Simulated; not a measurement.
# Electron–phonon scattering in Re-Rh-Rh-Re stack of (111) layers

Aim: how strongly do electrons couple to phonons in Re-Rh-Rh-Re stack of (111) layers, and what resistivity does that give?

Method: DFT LDA, scalar-relativistic, plane waves, PAW; PAW set soft_1.

### Step 1. The starting structure

The cell holds 4 atoms: 2 Re and 2 Rh. Its edges and angles: a = 2.687 Å, b = 2.687 Å, c = 17.582 Å, α = 90.0°, β = 90.0°, γ = 120.0°. Vacuum lies along c.

### Step 2. Rough relaxation

The start is far from rest, so a relaxation with loose thresholds does the first part.

input.yaml reads:

```yaml
crystal:
  lattice:
    - [2.68701, 0.0, 0.0]
    - [-1.3435, 2.32702, 0.0]
    - [0.0, 0.0, 17.58179]
  atoms:
    - { symbol: Re, position: [0.0, 0.0, 0.31282361] }
    - { symbol: Rh, position: [0.33333333, 0.66666667, 0.43760787] }
    - { symbol: Rh, position: [0.66666667, 0.33333333, 0.56239213] }
    - { symbol: Re, position: [0.0, 0.0, 0.68717639] }
  periodic: [true, true, false]
kpoints:
  mp_grid: { grid: [9, 9, 1] }
hamiltonian:
  xc: lda
  pseudopotentials: { kind: paw, paw: { folder: soft_1 }, xc_functional: pbe }
scf:
  occupations: { method: gaussian, width: 0.1 }
output:
  forces: true
  stress: true
  eigenvalues: true
relax:
  adjacent_minimum: "off"
  f_tol: 0.05
  max_steps: 80
  cell: { stress_2d_tol: 0.02 }
```

On the command line:

```bash
dft run input.yaml --threads 4 --pin off --max-ram 12288MiB --backend cpu --events-out ev --progress --plain --runs-dir out
```

Numbers of over 12 decimals in the logs are rounded to 6 here.

Output:

```text
Warning: crystal.periodic: the lattice vector that does not repeat stood 0.000° off the slab's normal, 17.582 Å along it as the deck builds it. The run solves the slab on a vector along the normal, 36.964 Å long, with every atom where it was (on the deck's vector they left 11.00 Å outside them, and the widest stretch free of ions among them is 2.19 Å). A fractional position that the run reports is one of the run's ce [...]
The last accepted step is kept in <dir> (removed where the run ends without a failure and the disk answers)
crystal.periodic: the lattice vector that does not repeat stood 0.000° off the slab's normal, 17.582 Å along it as the deck builds it. The run solves the slab on a vector along the normal, 36.964 Å long, with every atom where it was (on the deck's vector they left 11.00 Å outside them, and the widest stretch free of ions among them is 2.19 Å). A fractional position that the run reports is one of the run's cell, which [...]
Engine: dft, aarch64-unknown-linux-gnu
Pseudopotentials: kind: paw
Pseudopotential: Re, paw, valence charge 15, recommended cutoff 420 eV (normal), soft_1/Re.paw
Pseudopotential: Rh, paw, valence charge 17, recommended cutoff 420 eV (normal), soft_1/Rh.paw
Functional definition: SPW92
  exchange = slater_x
  correlation = pw_c
Crystal: 4 atoms, lattice volume = 231.123 Å³
Basis set: ecut = 420 eV, 4605 PW (Γ)
Bands: 39, of which v1, the nominal top of the filled ones, is band 32 counted from 1 (31 counted from 0)
Symmetry: 12 space group operations
Space group: P-3m1 (ITA 164), of the structure as read, at distance tolerance 6.1e-5 Å
k-points: 12 of 81
Non-local potential: Re, projectors of the file, l = 0: 3, l = 1: 2, l = 2: 2, l = 3: 1
Non-local potential: Rh, projectors of the file, l = 0: 3, l = 1: 2, l = 2: 2, l = 3: 1
PAW form: soft (Blöchl's): semilocal exchange-correlation on the pseudo side does not see the compensation charge
PAW frozen core: Re, regenerated for the run's functional, and the local potential with it (the file was generated under x = pbe(κ = 0.804, μ = 0.219515), c = pbe(β = 0.066725))
PAW frozen core: Rh, regenerated for the run's functional, and the local potential with it (the file was generated under x = pbe(κ = 0.804, μ = 0.219515), c = pbe(β = 0.066725))
PAW one-centre angular grid: Re, 590 points (default); XC on 64 Gauss nodes
PAW one-centre angular grid: Rh, 590 points (default); XC on 64 Gauss nodes
Initial density: superposition of atomic densities (neutral atoms: chi_scale 0, normalization atom)
Initial wavefunctions: pseudopotential atomic-orbital guess
Functional: x = slater, c = lda
SCF iter   1: F=—  HF=-33774.910811 eV  |F-HF|=—  |Δ(HF+E_count)|=         —  Δρ=7.38e-2  dr2=3.31e1  ethr=3.10e-3  ⟨swp⟩=15.6  Hψ=3584  notcnv=0
preconditioner: auto → LDOS  [metal: Δε(μ)=0.054 eV  Ē_g=5.494 eV  σ=0.100 eV  W_gap=0.29  n_scr=24 (ndim 8)  ℏωp=13.8 eV  f_vac=0.703  D(μ)=6.83/eV (n_scr^D=26)  β→1.0]
SCF iter   2: F=—  HF=-33774.069733 eV  |F-HF|=—  |Δ(HF+E_count)|=   8.41e-1  Δρ=5.87e-2  dr2=9.16e0  ethr=3.10e-3  ⟨swp⟩=5.1  Hψ=1559  notcnv=0  defer=17
SCF iter   3: F=—  HF=-33771.996260 eV  |F-HF|=—  |Δ(HF+E_count)|=    2.07e0  Δρ=5.91e-3  dr2=2.67e-1  ethr=3.10e-3  ⟨swp⟩=4.0  Hψ=1273  notcnv=0  defer=20
SCF iter   4: F=—  HF=-33771.965721 eV  |F-HF|=—  |Δ(HF+E_count)|=   3.05e-2  Δρ=2.12e-3  dr2=1.14e-2  ethr=4.18e-4  ⟨swp⟩=3.3  Hψ=982  notcnv=0  defer=19
SCF iter   5: F=—  HF=-33771.969102 eV  |F-HF|=—  |Δ(HF+E_count)|=   3.38e-3  Δρ=1.03e-3  dr2=2.84e-3  ethr=1.77e-5  ⟨swp⟩=3.2  Hψ=1053  notcnv=0  defer=19
SCF iter   6: F=—  HF=-33771.968713 eV  |F-HF|=—  |Δ(HF+E_count)|=   3.89e-4  Δρ=3.37e-4  dr2=9.20e-4  ethr=4.43e-6  ⟨swp⟩=3.6  Hψ=1073  notcnv=0  defer=19
SCF iter   7: F=—  HF=-33771.968587 eV  |F-HF|=—  |Δ(HF+E_count)|=   1.26e-4  Δρ=1.47e-4  dr2=9.34e-5  ethr=1.44e-6  ⟨swp⟩=3.0  Hψ=930  notcnv=0  defer=19
SCF iter   8: F=—  HF=-33771.968539 eV  |F-HF|=—  |Δ(HF+E_count)|=   4.83e-5  Δρ=4.95e-5  dr2=7.62e-6  ethr=1.46e-7  ⟨swp⟩=3.3  Hψ=1025  notcnv=0  defer=19
SCF iter   9: F=—  HF=-33771.968546 eV  |F-HF|=—  |Δ(HF+E_count)|=   7.20e-6  Δρ=1.30e-5  dr2=1.30e-6  ethr=1.19e-8  ⟨swp⟩=3.2  Hψ=900  notcnv=0  defer=19
SCF iter  10: F=-33771.968547 eV  HF=-33771.968547 eV  |F-HF|=7.53e-8  |Δ(HF+E_count)|=   3.31e-7  Δρ=4.34e-6  dr2=7.29e-8  ethr=1.56e-10  ⟨swp⟩=17.8  Hψ=3614  notcnv=0
SCF 1 converged in 10 iterations: F = -33771.968547 eV  dr2 = 7.29e-8
  greatest PAW one-centre occupation: 0.999 electrons in one spin orbital (limit 2), on the Re atom at site 3 (counted from 0), in its partial waves of l = 0
relax step   1: F+E_penalty+E_count = -33771.96854658 eV  Δ(F+E_penalty+E_count) = +0.000e0 eV  max|allowed force component| = 1.338e0 eV/Å  Δτ_max = 0.0000 Å  P = -14.823 N/m  Ω = 231.123 Å³  fix = [c, alpha, beta]  reactions: c +0.000 N/m  (10 SCF iters, dr2 threshold 1.00e-7 eV, accepted)
Crystal: 4 atoms, lattice volume = 215.336 Å³
Basis set: ecut = 420 eV, 4317 PW (Γ)
Initial density: handed on by an earlier stage of this run
Initial wavefunctions: those handed on with the density
iter 1 solved again at ethr=1.11e-3 eV; its pass at ethr=3.10e-3 eV (dr2=7.12e-1 eV) is discarded
SCF iter   1: F=—  HF=-33771.917853 eV  |F-HF|=—  |Δ(HF+E_count)|=         —  Δρ=1.05e-2  dr2=7.31e-1  ethr=1.11e-3  ⟨swp⟩=1.8  Hψ=3585  notcnv=0
preconditioner: auto → LDOS  [metal: Δε(μ)=0.063 eV  Ē_g=6.184 eV  σ=0.100 eV  W_gap=0.34  n_scr=26 (ndim 8)  ℏωp=14.3 eV  f_vac=0.713  D(μ)=4.62/eV (n_scr^D=22)  β→1.0]
SCF iter   2: F=—  HF=-33771.956646 eV  |F-HF|=—  |Δ(HF+E_count)|=   3.88e-2  Δρ=8.58e-3  dr2=4.71e-1  ethr=1.11e-3  ⟨swp⟩=4.2  Hψ=1177  notcnv=0
SCF iter   3: F=—  HF=-33771.848983 eV  |F-HF|=—  |Δ(HF+E_count)|=   1.08e-1  Δρ=2.01e-3  dr2=1.12e-2  ethr=7.36e-4  ⟨swp⟩=2.9  Hψ=977  notcnv=0  defer=20
SCF iter   4: F=—  HF=-33771.847178 eV  |F-HF|=—  |Δ(HF+E_count)|=   1.81e-3  Δρ=7.41e-4  dr2=1.23e-3  ethr=1.75e-5  ⟨swp⟩=4.2  Hψ=1199  notcnv=0  defer=20
SCF iter   5: F=—  HF=-33771.847011 eV  |F-HF|=—  |Δ(HF+E_count)|=   1.67e-4  Δρ=2.66e-4  dr2=1.12e-4  ethr=1.93e-6  ⟨swp⟩=3.4  Hψ=1032  notcnv=0  defer=20
SCF iter   6: F=—  HF=-33771.846970 eV  |F-HF|=—  |Δ(HF+E_count)|=   4.10e-5  Δρ=5.69e-5  dr2=1.09e-5  ethr=1.75e-7  ⟨swp⟩=3.6  Hψ=1101  notcnv=0  defer=20
SCF iter   7: F=—  HF=-33771.846977 eV  |F-HF|=—  |Δ(HF+E_count)|=   6.90e-6  Δρ=1.97e-5  dr2=9.96e-7  ethr=1.70e-8  ⟨swp⟩=3.5  Hψ=897  notcnv=0  defer=20
[...]
SCF iter   7: F=—  HF=-33772.167275 eV  |F-HF|=—  |Δ(HF+E_count)|=   3.91e-6  Δρ=1.50e-5  dr2=6.80e-7  ethr=9.80e-9  ⟨swp⟩=3.6  Hψ=994  notcnv=0  defer=5
SCF iter   8: F=—  HF=-33772.167221 eV  |F-HF|=—  |Δ(HF+E_count)|=   5.44e-5  Δρ=6.57e-6  dr2=1.02e-7  ethr=1.06e-9  ⟨swp⟩=4.0  Hψ=1112  notcnv=0  defer=5
SCF iter   9: F=—  HF=-33772.167221 eV  |F-HF|=—  |Δ(HF+E_count)|=   2.14e-8  Δρ=1.33e-6  dr2=6.52e-9  ethr=1.59e-10  ⟨swp⟩=3.5  Hψ=986  notcnv=0  defer=5
SCF iter  10: F=—  HF=-33772.167221 eV  |F-HF|=—  |Δ(HF+E_count)|=   5.52e-9  Δρ=3.50e-7  dr2=8.17e-10  ethr=1.02e-11  ⟨swp⟩=3.8  Hψ=1070  notcnv=0  defer=5
SCF iter  11: F=—  HF=-33772.167221 eV  |F-HF|=—  |Δ(HF+E_count)|=  2.26e-10  Δρ=1.11e-7  dr2=2.12e-11  ethr=1.28e-12  ⟨swp⟩=4.2  Hψ=1036  notcnv=0  defer=5
SCF iter  12: F=—  HF=-33772.167221 eV  |F-HF|=—  |Δ(HF+E_count)|=  2.69e-10  Δρ=2.53e-8  dr2=3.89e-12  ethr=1.00e-12  ⟨swp⟩=18.4  Hψ=3796  notcnv=0
iter 13 did not close the SCF: its close was put off until two iterations running show no level that it waits for move by more than its bar (scf_convergence_deferred on its scf_iter line)
SCF iter  13: F=-33772.167221 eV  HF=-33772.167221 eV  |F-HF|=1.89e-10  |Δ(HF+E_count)|=  3.64e-11  Δρ=7.37e-9  dr2=1.36e-13  ethr=1.00e-12  ⟨swp⟩=8.2  Hψ=2293  notcnv=0
SCF iter  14: F=-33772.167221 eV  HF=-33772.167221 eV  |F-HF|=2.91e-11  |Δ(HF+E_count)|=  3.64e-11  Δρ=2.33e-9  dr2=2.54e-14  ethr=1.00e-12  ⟨swp⟩=5.8  Hψ=2153  notcnv=0
SCF 3 converged in 14 iterations: F = -33772.167221 eV  dr2 = 2.54e-14
relax step   3: F+E_penalty+E_count = -33772.16722082 eV  Δ(F+E_penalty+E_count) = -1.987e-1 eV  max|allowed force component| = 4.304e-1 eV/Å  Δτ_max = 0.0374 Å  P = -1.274 N/m  Ω = 224.838 Å³  energy of the carried Pulay correction = +7.512e-4 eV  fix = [c, alpha, beta]  reactions: c -0.000 N/m  (14 SCF iters, accepted)
[...]
relax step   4: F+E_penalty+E_count = -33772.17760200 eV  Δ(F+E_penalty+E_count) = -1.038e-2 eV  max|allowed force component| = 8.386e-2 eV/Å  Δτ_max = 0.0284 Å  P = +0.072 N/m  Ω = 224.593 Å³  energy of the carried Pulay correction = +7.809e-4 eV  fix = [c, alpha, beta]  reactions: c +0.000 N/m  (6 SCF iters, dr2 threshold 4.00e-7 eV, accepted)
[...]
relax step   5: F+E_penalty+E_count = -33772.17901333 eV  Δ(F+E_penalty+E_count) = -1.411e-3 eV  max|allowed force component| = 5.281e-2 eV/Å  Δτ_max = 0.0191 Å  P = +0.234 N/m  Ω = 224.759 Å³  energy of the carried Pulay correction = +7.608e-4 eV  fix = [c, alpha, beta]  reactions: c +0.000 N/m  (6 SCF iters, dr2 threshold 4.00e-7 eV, accepted)
[...]
relax step   6: F+E_penalty+E_count = -33772.17930390 eV  Δ(F+E_penalty+E_count) = -2.906e-4 eV  max|allowed force component| = 1.153e-3 eV/Å  Δτ_max = 0.0059 Å  P = +0.015 N/m  Ω = 224.765 Å³  energy of the carried Pulay correction = +7.600e-4 eV  fix = [c, alpha, beta]  reactions: c +0.000 N/m  (6 SCF iters, dr2 threshold 1.74e-7 eV, accepted)
Initial wavefunctions: pseudopotential atomic-orbital guess (no wavefunctions were taken with the density)
iter 1 solved again at ethr=1.78e-7 eV; its pass at ethr=3.10e-3 eV (dr2=1.14e-4 eV) is discarded
SCF iter   1: F=—  HF=-33772.178589 eV  |F-HF|=—  |Δ(HF+E_count)|=         —  Δρ=2.82e-5  dr2=2.24e-7  ethr=1.78e-7  ⟨swp⟩=7.9  Hψ=6160  notcnv=0
preconditioner: auto → LDOS  [metal: Δε(μ)=0.047 eV  Ē_g=5.660 eV  σ=0.100 eV  W_gap=0.26  n_scr=26 (ndim 8)  ℏωp=14.0 eV  f_vac=0.710  D(μ)=4.68/eV (n_scr^D=22)  β→1.0]
SCF iter   2: F=—  HF=-33772.178536 eV  |F-HF|=—  |Δ(HF+E_count)|=   5.23e-5  Δρ=4.42e-6  dr2=3.86e-8  ethr=3.51e-10  ⟨swp⟩=5.3  Hψ=1648  notcnv=0
SCF iter   3: F=—  HF=-33772.178536 eV  |F-HF|=—  |Δ(HF+E_count)|=   4.91e-9  Δρ=3.33e-6  dr2=2.56e-8  ethr=6.03e-11  ⟨swp⟩=3.6  Hψ=1145  notcnv=0
SCF iter   4: F=—  HF=-33772.178536 eV  |F-HF|=—  |Δ(HF+E_count)|=   3.41e-9  Δρ=1.35e-6  dr2=4.08e-9  ethr=4.00e-11  ⟨swp⟩=3.2  Hψ=895  notcnv=0
SCF iter   5: F=—  HF=-33772.178536 eV  |F-HF|=—  |Δ(HF+E_count)|=  5.53e-10  Δρ=2.82e-7  dr2=2.24e-10  ethr=6.38e-12  ⟨swp⟩=3.3  Hψ=1063  notcnv=0
SCF iter   6: F=—  HF=-33772.178536 eV  |F-HF|=—  |Δ(HF+E_count)|=  5.09e-11  Δρ=6.75e-8  dr2=2.67e-11  ethr=1.00e-12  ⟨swp⟩=2.6  Hψ=825  notcnv=0
SCF iter   7: F=-33772.178536 eV  HF=-33772.178536 eV  |F-HF|=1.46e-11  |Δ(HF+E_count)|=  2.18e-11  Δρ=2.52e-8  dr2=1.81e-12  ethr=1.00e-12  ⟨swp⟩=15.0  Hψ=3914  notcnv=0
SCF 7 converged in 7 iterations: F = -33772.178536 eV  dr2 = 1.81e-12
relax step   7: F+E_penalty+E_count = -33772.17853627 eV  Δ(F+E_penalty+E_count) = +7.676e-4 eV  max|allowed force component| = 1.055e-3 eV/Å  Δτ_max = 0.0000 Å  P = +0.012 N/m  Ω = 224.765 Å³  fix = [c, alpha, beta]  reactions: c +0.000 N/m  stress off target by 1.17e-2 N/m on what of the cell is left free  SCF on the basis re-selected at this cell (its energy is not comparable with the rows above)  (7 SCF iters)
basis re-selected at this cell: Δ(F+E_penalty+E_count) = +7.676e-4 eV, ΔP = -0.004 N/m vs the last step (what re-selecting the basis moved, of the pressure what is left beyond the Pulay correction that the steps carried, after the strain that the cell walked since its last selection, with what the two solves' SCF thresholds leave and, on support functions, any second-order correction that the steps lacked; it is no m [...]
SCF converged after 7 iterations
Free energy (F): -33772.178536 eV
Harris-Foulkes:  -33772.178536 eV  (|F-HF|=1.46e-11)
Internal energy: -33772.155150 eV  (E = F + TS)
E sigma→0 (E₀):  -33772.166843 eV
Entropy (-TS):   -0.023386 eV (-5.846 meV/atom)
Fermi energy:    -5.767842 eV
--- Per-component energies (eV) ---
  E_band       = -2180.044896
  E_kinetic    = 2126.172699
  E_local      = -398048.465418  (includes V_loc(G=0)·N_el)
  E_nonlocal   = 782.229392
  E_hartree    = 197473.648492
  E_xc         = -1109.674009
  E_vxc        = -1086.892889  (∫ρ·V_xc dr)
  E_paw        = -23854.877895  (= ΣΔE_a)
  E_vpaw       = -900.385453  (= ΣTr[D̂ρ^β])
  E_aug_tail   = 0.000111  (compensation charges beyond the density's cutoff)
  E_ewald      = 188856.928174
  E_core_change = 1.883304  (= ΣΔE_core)
  E_smearing   = -0.023386  (= −TS)
  E_closure    = -0.000000  (closes the sum)
  Σ components = -33772.178536   (vs F -33772.178536, Δ=0.00e0)
--- Forces (eV/Å), atoms counted from 1 ---
  atom   1  Re    -0.00000000     0.00000000     0.00097316
  atom   2  Rh     0.00000000    -0.00000000    -0.00105455
  atom   3  Rh    -0.00000000     0.00000000     0.00105455
  atom   4  Re     0.00000000    -0.00000000    -0.00097316
  max |Σ_I F_I| component: 1.42e-17 eV/Å
--- 2D stress c σ (N/m, compression-positive) ---
        0.011705       0.000000      -0.000000
        0.000000       0.011705       0.000000
       -0.000000       0.000000       0.000000
  P = ½ c Tr σ = 0.0117 N/m
--- Band table (eV; the first three rows and the last of 12) ---
  k-point 0: bands = [... 28 lower, -7.9565, -7.7438, -7.7438, -6.3424, -6.3424, -6.3163, -6.0698, -6.0698, ... 3 higher]
  k-point 1: bands = [... 28 lower, -7.8377, -7.6152, -7.4247, -6.8280, -6.6048, -6.3997, -6.2033, -5.8959, ... 3 higher]
  k-point 2: bands = [... 28 lower, -7.7323, -7.6075, -7.5807, -6.9524, -6.9034, -6.2050, -5.1071, -4.9993, ... 3 higher]
  k-point 11: bands = [... 28 lower, -7.7348, -7.6134, -6.0513, -6.0513, -5.0232, -5.0232, -4.3467, -4.0153, ... 3 higher]
--- Relaxed structure (6 steps of the walk, 5 accepted, 1 SCFs on fresh bases) ---
  F+E_penalty+E_count = -33772.17853627 eV   max|allowed force component| = 1.055e-3 eV/Å   (the final SCF, on the basis selected at the relaxed cell)
  cell:  # Å, volume = 224.7655 Å³
    - [2.649796, -2.846770276604064e-6, 0]
    - [-1.324896, 2.294792, 0]
    - [0, 0, 36.963584]
  atoms:
    - { symbol: Re, position: [0, 0, 0.149972] }
    - { symbol: Rh, position: [0.333333, 0.666667, 0.206674] }
    - { symbol: Rh, position: [0.666667, 0.333333, 0.268978] }
    - { symbol: Re, position: [0, 0, 0.325680] }
```

It took 30 s on 4 threads of Arm Neoverse N1, shared host; peak memory 0.58 GiB; 1.8 min of CPU time.

Step by step:

| step | energy less that of the first step (eV) | largest force component (eV/Å) | volume (Å³) |
| --- | --- | --- | --- |
| 1 | 0.0000 | 1.3375 | 231.12 |
| 2 | 0.1216 | 1.7637 | 215.34 |
| 3 | -0.1987 | 0.4304 | 224.84 |
| 4 | -0.2091 | 0.0839 | 224.59 |
| 5 | -0.2105 | 0.0528 | 224.76 |
| 6 | -0.2108 | 0.0012 | 224.77 |
| 7* | -0.2100 | 0.0011 | 224.77 |

Relaxation steps marked * repeat the geometry before them on a plane-wave basis chosen anew for their cell, so energy and pressure can jump there. Relaxation step 2 was tried and not accepted.

The run keeps the 12 symmetry operations that it works with, so distortions that break them were not tested.

| cell as run | before | after | change |
| --- | --- | --- | --- |
| a (Å) | 2.687 | 2.650 | -1.4 % |
| b (Å) | 2.687 | 2.650 | -1.4 % |

The atoms that moved most (Å, along periodic axes as changes of fractional coordinates times the final cell, across vacuum about the mean position):

| atom | dx | dy | dz | length |
| --- | --- | --- | --- | --- |
| Rh3 | 0.000 | 0.000 | 0.055 | 0.055 |
| Rh2 | 0.000 | 0.000 | -0.055 | 0.055 |
| Re4 | 0.000 | 0.000 | -0.043 | 0.043 |
| Re1 | 0.000 | 0.000 | 0.043 | 0.043 |

Final coordinates:

```cif
data_structure
_symmetry_space_group_name_H-M 'P 1'
_symmetry_Int_Tables_number 1
_cell_length_a 2.6498
_cell_length_b 2.6498
_cell_length_c 36.9636
_cell_angle_alpha 90.000
_cell_angle_beta 90.000
_cell_angle_gamma 120.000
_cell_volume 224.77
loop_
_atom_site_label
_atom_site_type_symbol
_atom_site_fract_x
_atom_site_fract_y
_atom_site_fract_z
_atom_site_occupancy
Re1 Re 0.00000 0.00000 0.14997 1
Rh2 Rh 0.33333 0.66667 0.20667 1
Rh3 Rh 0.66667 0.33333 0.26898 1
Re4 Re 0.00000 0.00000 0.32568 1
```

Numbers from this step:

| Item | Value |
| --- | --- |
| metallic on mesh | yes |
| gap on the k-mesh | 0 eV |

The relaxation ends with a largest force component of 0.0011 eV/Å.

### Step 3. Relaxing cell and atoms

The structure is brought to rest under this functional.

input.yaml, the sections that differ from step 2:

```yaml
crystal:
  lattice:
    - [2.6497959328, -2.8468e-06, 0.0]
    - [-1.324895501, 2.2947920161, 0.0]
    - [0.0, 0.0, 36.9635839278]
  atoms:
    - { symbol: Re, position: [0.0, 0.0, 0.149971507] }
    - { symbol: Rh, position: [0.3333333333, 0.6666666667, 0.2066737279] }
    - { symbol: Rh, position: [0.6666666667, 0.3333333333, 0.2689779306] }
    - { symbol: Re, position: [0.0, 0.0, 0.3256801515] }
  periodic: [true, true, false]
kpoints:
  mp_grid: { grid: [12, 12, 1] }
relax:
  adjacent_minimum: "off"
  f_tol: 0.005
  max_steps: 80
  cell: { stress_2d_tol: 0.02 }
# hamiltonian, scf, output: as in step 2
```

Output:

```text
[the first part of the log is left out]
  E_aug_tail   = 0.000108  (compensation charges beyond the density's cutoff)
  E_ewald      = 189210.283319
  E_core_change = 1.883304  (= ΣΔE_core)
  E_smearing   = -0.020967  (= −TS)
  E_closure    = 0.000000  (closes the sum)
  Σ components = -33772.169720   (vs F -33772.169720, Δ=0.00e0)
--- Forces (eV/Å), atoms counted from 1 ---
  atom   1  Re    -0.00000000     0.00000000    -0.00019403
  atom   2  Rh     0.00000000     0.00000000     0.00031004
[...]
-0.000000      -0.000000       0.000000
  P = ½ c Tr σ = 0.0038 N/m
--- Band table (eV; the first three rows and the last of 19) ---
[...]
--- Relaxed structure (5 steps of the walk, 5 accepted, 1 SCFs on fresh bases) ---
[...]
cell:  # Å, volume = 224.1839 Å³
    - [2.646366, -2.8431143885708126e-6, 0]
    - [-1.323181, 2.291822, 0]
    - [0, 0, 36.9635839278]
  atoms:
    - { symbol: Re, position: [0, 0, 0.149754] }
    - { symbol: Rh, position: [0.333333, 0.666667, 0.206748] }
    - { symbol: Rh, position: [0.666667, 0.333333, 0.268904] }
    - { symbol: Re, position: [0, 0, 0.325898] }
```

Wall time 32 s (4 threads); peak memory 0.62 GiB; 2 min of CPU time.

Relaxation path:

| step | energy less that of the first step (eV) | largest force component (eV/Å) | volume (Å³) |
| --- | --- | --- | --- |
| 1 | 0.0000 | 0.0895 | 224.77 |
| 2 | -0.0011 | 0.0209 | 224.04 |
| 3 | -0.0012 | 0.0121 | 224.16 |
| 4 | -0.0012 | 0.0012 | 224.20 |
| 5 | -0.0012 | 0.0003 | 224.18 |
| 6 | -0.0012 | 0.0003 | 224.18 |

The log counts 1 steps on a newly chosen plane-wave basis, not all of them marked here; energy and pressure can jump at such steps.

| cell as run | before | after | change |
| --- | --- | --- | --- |
| a (Å) | 2.650 | 2.646 | -0.1 % |
| b (Å) | 2.650 | 2.646 | -0.1 % |

Final coordinates:

```xyz
4
Lattice="2.6464 0.0000 0.0000 -1.3232 2.2918 0.0000 0.0000 0.0000 36.9636" Properties=species:S:1:pos:R:3
Re    0.0000    0.0000    5.5354
Rh    0.0000    1.5279    7.6421
Rh    1.3232    0.7639    9.9396
Re    0.0000    0.0000   12.0463
```

The relaxation ends with a largest force component of 3.1e-4 eV/Å.

(Part 1 of 4 ends here.)

[Logs are printed without paths, hosts, clocks, repeated set-up lines and the standing remarks that a program may print on its own settings, such as how far it seeks lower states.]

[Hosts, paths, dates, database ids (printed as entryN), source tags and the programs' standing remarks are cut or masked in the printed files.]
